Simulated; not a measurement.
# CdO monolayer: modes against uniaxial strain along a, the zigzag direction, with the width clamped, part 2 of 3

Wanted: the shifts of the zone-centre modes of CdO monolayer with strain.

DFT LDA, scalar-relativistic, plane waves, PAW; PAW set soft_1.

So far: The structure; Bringing the structure to rest.

### Step 3. Tight relaxation

Phonons need small forces and stress, so the relaxation is finished with tight tolerances on 9×9×1 k points.

Input file input.yaml:

```yaml
crystal:
  lattice:
    - [3.5730685028, 0.0, 0.0]
    - [-1.7865342514, 3.0943680928, 0.0]
    - [0.0, 0.0, 23.8]
  atoms:
    - { symbol: Cd, position: [0.3333333333, 0.6666666667, 0.4201680672] }
    - { symbol: O, position: [0.6666666667, 0.3333333333, 0.4201680672] }
  periodic: [true, true, false]
kpoints:
  mp_grid: { grid: [9, 9, 1] }
hamiltonian:
  xc: lda
  pseudopotentials: { kind: paw, paw: { folder: soft_1 }, xc_functional: pbe }
scf:
  occupations: { method: fixed }
output:
  forces: true
  stress: true
  eigenvalues: true
  write_density: true
  write_potential: true
  elf: true
  volumetric_format: npy
relax:
  adjacent_minimum: "off"
  f_tol: 0.001
  max_steps: 60
  cell: { stress_2d_tol: 0.002 }
```

Launch:

```
$ dft run input.yaml --threads 4 --pin off --max-ram 16384MiB --backend cpu --events-out ev --progress --plain --runs-dir out
```

Numbers of over 12 decimals in the logs are rounded to 6 here.

What it wrote:

```text
[...]
Crystal: 2 atoms, lattice volume = 263.142 Å³
Basis set: ecut = 420 eV, 5089 PW (Γ)
Bands: 17, of which v1, the nominal top of the filled ones, is band 13 counted from 1 (12 counted from 0)
Symmetry: 12 space group operations
[...]
k-points: 12 of 81 (time reversal used)
[...]
° read free of the cell's end (the report's vacuum.weakly_bound_levels)
--- Relaxed structure (1 steps of the walk, 1 accepted, 1 SCFs on fresh bases) ---
[...]
cell:  # Å, volume = 263.1421 Å³
    - [3.573069, 0.0, 0.0]
    - [-1.786534, 3.094368, 0.0]
    - [0.0, 0.0, 23.8]
  atoms:
    - { symbol: Cd, position: [0.333333, 0.666667, 0.420168] }
    - { symbol: O, position: [0.666667, 0.333333, 0.420168] }
[key lines of the parts left out:]
SCF converged after 7 iterations
Free energy (F): -8671.852952 eV
Fermi energy:    -5.225001 eV
P = ½ c Tr σ = -0.0018 N/m
```

Run time: 3.9 s. Hardware: 4 threads of Arm Neoverse V1, shared host; peak memory 0.46 GiB.

Little changed from the start: no atom moved by 0.005 Å and no cell edge by 0.1 %.

ELF in the ab plane at fractional z = 0.420, with atoms of Cd and O within 0.2 Å of it. It is the smooth field of the valence electrons, not physical close to the nuclei.

Ten even steps from '_' (0.02) to '@' (0.94), each cell a mean:
```
____......::::::::....______
__....::--====----::..______
....::--**####==--::........
..::--**@@@@%%==::....::--::
..::==##@@@@**--..::==++++--
..::==**##++--::--**##%%##==
..::--====--..--**%%##%%%%==
..::----::..--####++++##%%==
....::....--**%%**--++####--
........::++####****####++::
______..--++##%%%%%%##++--..
______..::==++****++==::..__
______......::::::......____
```
Columns run along a (3.6 Å), rows up along b (3.6 Å). Atoms in or near the plane, at fractional coordinates: Cd at (0.33, 0.67), O at (0.67, 0.33).

Electrostatic potential energy in the ab plane at fractional z = 0.420, with atoms of Cd and O within 0.2 Å of it. With pseudopotentials it is smooth inside the atoms' cores, unlike the true potential.

Ten even steps from '_' (-44 eV) to '@' (-1 eV), each cell a mean:
```
@@@@@@%%**++====++##%%@@@@@@
@@@@%%++==------==**%%@@@@@@
@@%%++--::..::--==**%%@@@@@@
%%**==::____..--==##@@@@@@@@
##==--..____::--**%%@@@@@@@@
**==--::..::--++####**++##%%
**==------==++##**::....==%%
##++====++**%%**..______==%%
%%%%####%%@@%%::______::##@@
@@@@@@@@@@@@##..____..**@@@@
@@@@@@@@@@@@##--::--**@@@@@@
@@@@@@@@@@@@%%####%%@@@@@@@@
@@@@@@@@@@%%######%%@@@@@@@@
```
Columns run along a (3.6 Å; values clipped at the 3rd and 97th percentile), rows up along b (3.6 Å). Atoms in or near the plane, at fractional coordinates: Cd at (0.33, 0.67), O at (0.67, 0.33).

Valence density in the ab plane at fractional z = 0.420, with atoms of Cd and O within 0.2 Å of it. It is the smooth field of the valence electrons, not physical close to the nuclei.

Values in e/Å³, 13 rows by 14 columns, each cell a mean:
```
 0  0  0  0  1  1  2  2  1  0  0  0  0  0
 0  0  0  1  3  5  6  4  2  1  0  0  0  0
 0  0  1  4 10 14 13  7  3  1  0  0  0  0
 0  1  3 11 20 23 17  6  2  0  0  0  0  0
 1  2  6 15 23 21 12  3  1  0  0  0  0  0
 1  2  6 12 14 10  4  1  1  1  1  1  1  1
 1  2  4  6  5  3  1  1  1  3  4  3  2  1
 1  1  1  2  1  1  1  1  3  6  7  4  2  1
 0  0  0  0  0  0  1  3  6  8  6  3  1  0
 0  0  0  0  0  0  1  3  5  6  4  1  1  0
 0  0  0  0  0  0  1  2  3  2  1  0  0  0
 0  0  0  0  0  0  1  1  1  1  0  0  0  0
 0  0  0  0  0  0  1  1  1  0  0  0  0  0
```
Columns run along a (3.6 Å), rows up along b (3.6 Å). Atoms in or near the plane, at fractional coordinates: Cd at (0.33, 0.67), O at (0.67, 0.33).

The forces vanish by symmetry, within the tolerances set.

### Step 4. Zone-centre response at rest

The force constants come from the linear response of the density to a displacement.

The modes at rest are the reference of the series.

input.yaml, the sections that differ from step 3:

```yaml
crystal:
  lattice:
    - [3.5730685027, 0.0, 0.0]
    - [-1.7865342514, 3.0943680928, 0.0]
    - [0.0, 0.0, 23.8]
  atoms:
    - { symbol: Cd, position: [0.3333333333, 0.6666666667, 0.4201680672] }
    - { symbol: O, position: [0.6666666667, 0.3333333333, 0.4201680672] }
  periodic: [true, true, false]
output:
  eigenvalues: true
phonons:
  method: dfpt
# kpoints, hamiltonian, scf: as in step 3
# relax: removed
```

What it wrote:

```text
Warning: crystal.symmetry: narrowed to the stabiliser of the run's FFT grids — unitary ops 12 → 6. A phonons.method: dfpt run fills in the rows of the dynamical matrix that it does not solve by its symmetry operations, which is exact only for operations that map its FFT grids onto themselves: filled in by any other, the frequencies could depend on the order in which like atoms are typed, or, by more than the grids' own error, on where the crystal sits among the grids' points. Excluded: 6 operations. The run can therefore solve more perturbations, solve them on more k-points, or both, and cost more. [rest of the remark cut]
[...]
Crystal: 2 atoms, lattice volume = 263.142 Å³
Basis set: ecut = 420 eV, 5089 PW (Γ), exchange–correlation on 48×48×320 points (8 copies of the dense FFT grid, shifted against one another)
Bands: 17, of which v1, the nominal top of the filled ones, is band 13 counted from 1 (12 counted from 0)
Symmetry: 12 space group operations
k-points: 25 of 81 (irreducible under 2 space group operations, time reversal used)
[...]
SCF iter   1: F=—  HF=-8674.102147 eV  |F-HF|=—  |Δ(HF+E_count)|=         —  Δρ=5.07e-2  dr2=8.36e0  ethr=3.10e-3  ⟨swp⟩=6.1  Hψ=2123  notcnv=0  defer=47
[...]
SCF iter  12: F=-8671.852908 eV  HF=-8671.852908 eV  |F-HF|=3.09e-11  |Δ(HF+E_count)|=  7.86e-10  Δρ=1.46e-7  dr2=2.71e-11  ethr=1.00e-12  ⟨swp⟩=15.2  Hψ=4018  notcnv=0
SCF 1 converged in 12 iterations: F = -8671.852908 eV  dr2 = 2.71e-11
[...]
DFPT response loops at Γ: preconditioner auto → none (the input reference at scf.mixing.eps_inf says where Resta's filter doesn't serve); β = 0.50; Broyden in place of MSR1
SCF converged after 12 iterations
Free energy (F): -8671.852908 eV
[...]
Internal energy: -8671.852908 eV  (E = F + TS)
E sigma→0 (E₀):  -8671.852908 eV
Fermi energy:    -5.225052 eV
[...]
--- Band table (eV; the first three rows and the last of 25) ---
  k-point 0: bands = [... 9 lower, -11.6501, -7.4456, -5.2251, -5.2251, -4.5321, -1.1399 (-1.1400°), -0.0428, 0.4084]
  k-point 1: bands = [... 9 lower, -11.6242, -7.2903, -5.9472, -5.4358, -3.8445, -1.0367 (-1.0368°), 0.1610, 0.5869]
  k-point 2: bands = [... 9 lower, -11.5628, -7.0369, -6.9024, -5.9703, -2.8153, -0.7384 (-0.7384°), 0.7646, 1.1263]
  k-point 24: bands = [... 9 lower, -11.4007, -8.3618, -7.3937, -6.2730, -0.8798, 0.0292, 2.2989, 2.5668]
  ° read free of the cell's end (the report's vacuum.weakly_bound_levels)
--- Phonons (Γ-DFPT): 4 representative perturbations + reference, on 25 of 81 k-points (Σ response iterations 18) ---
  ASR residual: 3.247e-4 → 0.000e0 eV/Å²; symmetrization residual: 2.484e-5 eV/Å²
  The last average, over the group as it would stand without the narrowing to the FFT grids, took up to 3.553e-15 eV/Å² of the zone centre's force constants
  ASR residual per site (eV/Å²): 7.05e-5 3.25e-4
  Γ frequencies (cm⁻¹): 0.00 0.00 0.00 185.53 453.90 453.90
  non-analytic LO–TO correction: not included (Born effective charges unavailable; polar crystals: no LO–TO splitting at Γ)
```

Wall time 16 s (4 threads); peak memory 0.7 GiB; 57 s of CPU time.

Numbers from this step:

- sum-rule residual before enforcement: 3.25e-4 eV/Å²
- point group: -6m2
- highest optical mode at the zone centre (no LO-TO term): 453.9 cm⁻¹
- lowest optical zone-centre mode: 185.5 cm⁻¹

Without the LO-TO term. Patterns of degenerate modes are one choice out of their space. The modes at Γ (shares of kinetic energy by element, %):

| mode | frequency (cm⁻¹) | symmetry | Cd % | O % |
| --- | --- | --- | --- | --- |
| 1 | 0.0 | acoustic | 88 | 12 |
| 2 | 0.0 | acoustic | 88 | 12 |
| 3 | 0.0 | acoustic | 88 | 12 |
| 4 | 185.5 | A2'' | 12 | 88 |
| 5 | 453.9 | E' | 12 | 88 |
| 6 | 453.9 | E' | 12 | 88 |

Displacements in mode 4 (185.5 cm⁻¹), the largest set to 1:
```
Cd1  0.00  0.00 -0.14
O2   0.00  0.00  1.00
```

Displacements in mode 5 (453.9 cm⁻¹), the largest set to 1:
```
Cd1  0.00 -0.14  0.00
O2   0.00  1.00  0.00
```

Before it was imposed, the acoustic sum rule was missed by 3.2e-4 eV/Å². Small misses are needed for a sound result but don't prove that mesh and cutoff are converged. The lowest optical mode is real, 186 cm⁻¹.

### Step 5. Relaxation of a member: uniaxial strain of +5 % along a, the zigzag direction, with the width clamped

The cell takes a uniaxial strain of +5 % along a, the zigzag direction, with the width clamped. The cell is held, and the atoms relax in it.

input.yaml, the sections that differ from step 4:

```yaml
crystal:
  lattice:
    - [3.7517219278, 0.0, 0.0]
    - [-1.8758609639, 3.0943680928, 0.0]
    - [0.0, 0.0, 23.8]
  atoms:
    - { symbol: Cd, position: [0.3292747706, 0.6585495412, 0.4201680672] }
    - { symbol: O, position: [0.6707252294, 0.3414504588, 0.4201680672] }
  periodic: [true, true, false]
scf:
  occupations: { method: gaussian, width: 0.02 }
output:
  forces: true
  stress: true
  eigenvalues: true
relax:
  adjacent_minimum: "off"
  f_tol: 0.001
  max_steps: 60
# kpoints, hamiltonian: as in step 4
# phonons: removed
```

What it wrote:

```text
[...]
° read free of the cell's end (the report's vacuum.weakly_bound_levels)
--- Relaxed structure (5 steps of the walk, 5 accepted, 0 SCFs on fresh bases) ---
  F+E_penalty+E_count = -8671.79241868 eV   max|allowed force component| = 1.598e-4 eV/Å
  cell:  # Å, volume = 276.2992 Å³
    - [3.7517219278, 0.0, 0.0]
    - [-1.8758609639, 3.0943680928, 0.0]
    - [0.0, 0.0, 23.8]
  atoms:
    - { symbol: Cd, position: [0.328381, 0.656763, 0.420168] }
    - { symbol: O, position: [0.671619, 0.343237, 0.420168] }
[key lines of the parts left out:]
SCF converged after 4 iterations
Free energy (F): -8671.792419 eV
Fermi energy:    -5.074050 eV
P = ½ c Tr σ = -2.9799 N/m
```

It took 13 s on 4 threads; peak memory 0.53 GiB; 51 s of CPU time.

Relaxation path:

| step | energy less that of the first step (eV) | largest force component (eV/Å) |
| --- | --- | --- |
| 1 | 0.0000 | 0.0771 |
| 2 | -0.0002 | 0.0500 |
| 3 | -0.0004 | 0.0015 |
| 4 | -0.0004 | 0.0015 |
| 5 | -0.0004 | 0.0002 |

The run keeps the 4 symmetry operations that it works with, so distortions that break them were not tested.

Final coordinates:

```xyz
2
Lattice="3.7517 0.0000 0.0000 -1.8759 3.0944 0.0000 0.0000 0.0000 23.8000" Properties=species:S:1:pos:R:3
Cd    0.0000    2.0323   10.0000
O     1.8759    1.0621   10.0000
```

This step gave:

```yaml
gap_on_the_k_mesh: 0.6163 eV
area_per_atom: 5.805 Å²
```

The largest force component left is 0.17 meV/Å.

### Step 6. Modes of this member: uniaxial strain of +5 % along a, the zigzag direction, with the width clamped

The zone-centre modes follow for uniaxial strain of +5 % along a, the zigzag direction, with the width clamped.

input.yaml, the sections that differ from step 5:

```yaml
crystal:
  lattice:
    - [3.7517219278, 0.0, 0.0]
    - [-1.8758609639, 3.0943680928, 0.0]
    - [0.0, 0.0, 23.8]
  atoms:
    - { symbol: Cd, position: [0.3283812985, 0.656762597, 0.4201680672] }
    - { symbol: O, position: [0.6716187015, 0.343237403, 0.4201680672] }
  periodic: [true, true, false]
scf:
  occupations: { method: fixed }
output:
  eigenvalues: true
phonons:
  method: dfpt
# kpoints, hamiltonian: as in step 5
# relax: removed
```

What it wrote:

```text
[...]
Crystal: 2 atoms, lattice volume = 276.299 Å³
Basis set: ecut = 420 eV, 5363 PW (Γ), exchange–correlation on 54×54×320 points (8 copies of the dense FFT grid, shifted against one another)
Bands: 17, of which v1, the nominal top of the filled ones, is band 13 counted from 1 (12 counted from 0)
Symmetry: 4 space group operations
k-points: 25 of 81 (irreducible under 2 space group operations, time reversal used)
[...]
SCF iter   1: F=—  HF=-8674.061250 eV  |F-HF|=—  |Δ(HF+E_count)|=         —  Δρ=4.94e-2  dr2=8.61e0  ethr=3.10e-3  ⟨swp⟩=5.6  Hψ=2117  notcnv=0  defer=45
[...]
SCF iter  12: F=-8671.792377 eV  HF=-8671.792377 eV  |F-HF|=3.64e-12  |Δ(HF+E_count)|=  3.64e-11  Δρ=6.13e-8  dr2=6.21e-12  ethr=1.00e-12  ⟨swp⟩=16.0  Hψ=3489  notcnv=0
SCF 1 converged in 12 iterations: F = -8671.792377 eV  dr2 = 6.21e-12
[...]
SCF converged after 12 iterations
Free energy (F): -8671.792377 eV
[...]
Internal energy: -8671.792377 eV  (E = F + TS)
E sigma→0 (E₀):  -8671.792377 eV
Fermi energy:    -5.382221 eV
[...]
--- Band table (eV; the first three rows and the last of 25) ---
  k-point 0: bands = [... 9 lower, -11.8186, -7.2497, -5.6591, -5.3822, -4.7660, -1.1800 (-1.1801°), -0.0586, 0.3975]
  k-point 1: bands = [... 9 lower, -11.7892, -7.1180, -6.0701, -5.8406, -4.0733, -1.0770 (-1.0771°), 0.1428, 0.5770]
  k-point 2: bands = [... 9 lower, -11.7175, -7.0619, -6.7877, -6.3024, -3.0636, -0.7723 (-0.7723°), 0.7379, 1.1197]
  k-point 24: bands = [... 9 lower, -11.6254, -8.4703, -7.2865, -6.2385, -1.2629, -0.1928, 2.0268, 2.3456]
  ° read free of the cell's end (the report's vacuum.weakly_bound_levels)
[...]
ASR residual: 4.175e-5 → 0.000e0 eV/Å²; symmetrization residual: 8.681e-6 eV/Å²
[...]
ASR residual per site (eV/Å²): 4.11e-5 4.17e-5
  Γ frequencies (cm⁻¹): 0.00 0.00 0.00 211.69 361.73 407.87
[...]
```

It took 24 s on 4 threads; peak memory 0.73 GiB.

This step gave:

```
sum-rule residual before enforcement                    : 4.17e-5 eV/Å²
point group                                             : mm2
highest optical mode at the zone centre (no LO-TO term) : 407.9 cm⁻¹
lowest optical zone-centre mode                         : 211.7 cm⁻¹
```

Without the LO-TO term. Patterns of degenerate modes are one choice out of their space. Modes at Γ, with each element's share of the kinetic energy:

| mode | frequency (cm⁻¹) | symmetry | Cd % | O % |
| --- | --- | --- | --- | --- |
| 1 | 0.0 | acoustic | 88 | 12 |
| 2 | 0.0 | acoustic | 88 | 12 |
| 3 | 0.0 | acoustic | 88 | 12 |
| 4 | 211.7 | B1 | 12 | 88 |
| 5 | 361.7 | A1 | 12 | 88 |
| 6 | 407.9 | B2 | 12 | 88 |

Displacements in mode 4 (211.7 cm⁻¹), the largest set to 1:
```
Cd1  0.00  0.00 -0.14
O2   0.00  0.00  1.00
```

Displacements in mode 5 (361.7 cm⁻¹), the largest set to 1:
```
Cd1  0.00 -0.14  0.00
O2   0.00  1.00  0.00
```

The lowest optical mode is real, 212 cm⁻¹, and the highest lies at 407.9 cm⁻¹.

For the highest optical mode at the zone centre (no LO-TO term), step 4 gave 454 cm⁻¹; this run, with strain 5 %, gives 408 cm⁻¹ (-10 %).

### Step 7. A member of the series: uniaxial strain of -3 % along a, the zigzag direction, with the width clamped

The cell takes a uniaxial strain of -3 % along a, the zigzag direction, with the width clamped. The cell is held, and the atoms relax in it.

input.yaml, the sections that differ from step 6:

```yaml
crystal:
  lattice:
    - [3.4658764477, 0.0, 0.0]
    - [-1.7329382239, 3.0943680928, 0.0]
    - [0.0, 0.0, 23.8]
  atoms:
    - { symbol: Cd, position: [0.3354986007, 0.6709972014, 0.4201680672] }
    - { symbol: O, position: [0.6645013993, 0.3290027986, 0.4201680672] }
  periodic: [true, true, false]
scf:
  occupations: { method: gaussian, width: 0.02 }
output:
  forces: true
  stress: true
  eigenvalues: true
relax:
  adjacent_minimum: "off"
  f_tol: 0.001
  max_steps: 60
# kpoints, hamiltonian: as in step 6
# phonons: removed
```

What it wrote:

```text
[...]
Crystal: 2 atoms, lattice volume = 255.248 Å³
Basis set: ecut = 420 eV, 4965 PW (Γ)
Bands: 17, of which v1, the nominal top of the filled ones, is band 13 counted from 1 (12 counted from 0)
Symmetry: 4 space group operations
[...]
k-points: 25 of 81 (time reversal used)
[...]
--- Relaxed structure (5 steps of the walk, 5 accepted, 0 SCFs on fresh bases) ---
  F+E_penalty+E_count = -8671.83033304 eV   max|allowed force component| = 3.895e-5 eV/Å
  cell:  # Å, volume = 255.2478 Å³
    - [3.4658764477, 2.8001560032200638e-11, 0.0]
    - [-1.732938223875, 3.094368, 0.0]
    - [0.0, 0.0, 23.8]
  atoms:
    - { symbol: Cd, position: [0.336585, 0.673169, 0.420168] }
    - { symbol: O, position: [0.663415, 0.326831, 0.420168] }
[key lines of the parts left out:]
SCF converged after 3 iterations
Free energy (F): -8671.830333 eV
Fermi energy:    -4.671923 eV
P = ½ c Tr σ = 2.1775 N/m
```

Wall time 12 s (4 threads); peak memory 0.51 GiB.

[end of part 2 of 3]

[Logs are printed without paths, hosts, clocks, repeated set-up lines and the standing remarks that a program may print on its own settings, such as how far it seeks lower states.]

[Hosts, paths, dates, database ids (printed as entryN), source tags and the programs' standing remarks are cut or masked in the printed files.]
